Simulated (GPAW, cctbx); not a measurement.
# What do these deviations say about the bonding?

SrGa2, P6/mmm (no. 191), a = 4.3820 Å, b = 4.3820 Å, c = 4.7915 Å, α = 90.00°, β = 90.00°, γ = 120.00°.

| atom | mult. | x | y | z |
| --- | --- | --- | --- | --- |
| Sr1 | 1 | 0 | 0 | 0 |
| Ga1 | 2 | 1/3 | 2/3 | 1/2 |

The structure was built from the AlB2 structure type, with a starting volume within about 10 % of a database entry's, and then relaxed; it need not be the stable form.

Absolute values of the static structure factors of the conventional cell from DFT (PBE, GPAW) against free spherical atoms, in electrons:

| hkl | d (Å) | free atoms | crystal |
| --- | --- | --- | --- |
| 001 | 4.792 | 22.75 | 22.95 |
| 100 | 3.795 | 5.53 | 5.45 |
| 101 | 2.975 | 57.48 | 57.54 |
| 002 | 2.396 | 78.78 | 78.58 |
| 110 | 2.191 | 76.53 | 76.33 |
| 102 | 2.026 | 4.78 | 4.86 |
| 111 | 1.993 | 18.31 | 18.11 |
| 200 | 1.897 | 4.68 | 4.85 |
| 201 | 1.764 | 48.47 | 48.36 |
| 112 | 1.617 | 67.69 | 67.67 |

**Question.** Which way does charge move, and which reflections show it best?

Project each element's phase sum on the total phase. At low angle |F| should rise if density moves to atoms that scatter in phase and fall if it moves to atoms that scatter against it.

| hkl | Sr in phase | Ga in phase | change (e) | (%) |
| --- | --- | --- | --- | --- |
| 001 | -1.0 | +2.0 | +0.20 | +0.9 |
| 100 | +1.0 | -1.0 | -0.07 | -1.4 |
| 101 | +1.0 | +1.0 | +0.06 | +0.1 |
| 002 | +1.0 | +2.0 | -0.20 | -0.3 |
| 110 | +1.0 | +2.0 | -0.20 | -0.3 |
| 102 | +1.0 | -1.0 | +0.08 | +1.6 |
| 111 | -1.0 | +2.0 | -0.20 | -1.1 |
| 200 | +1.0 | -1.0 | +0.17 | +3.7 |

Low-angle reflections that set elements apart and change by more than 0.05 e: 001, 100, 102, 111 and 200. The real-space density gives Voronoi charges Sr +0.24, Ga -0.12 e. The signs that these charges predict hold for 001 and 100 and fail for 102, 111 and 200, so the simple rule can't give the direction here. The reflections see the density near the nuclei and the atoms' change of size and shape; Voronoi cells count what crosses the midplanes.

Wall times of the underlying runs (SrGa2), all on 1 thread of Intel Xeon at 2.80GHz (Skylake/Cascade Lake), shared host:

| program | run | level | atoms | k-mesh | cutoff | wall time |
| --- | --- | --- | --- | --- | --- | --- |
| GPAW | relaxation | PBE | 3 | 5×5×4 | 570 eV | 61 s |
| GPAW | SCF and density | PBE | 3 | 6×6×5 | 450 eV | 18 s |
| cctbx | structure factors | – | – | – | – | 0.41 s |

Each time is that of one step. Some steps read the files of earlier runs, which need not all be listed here.
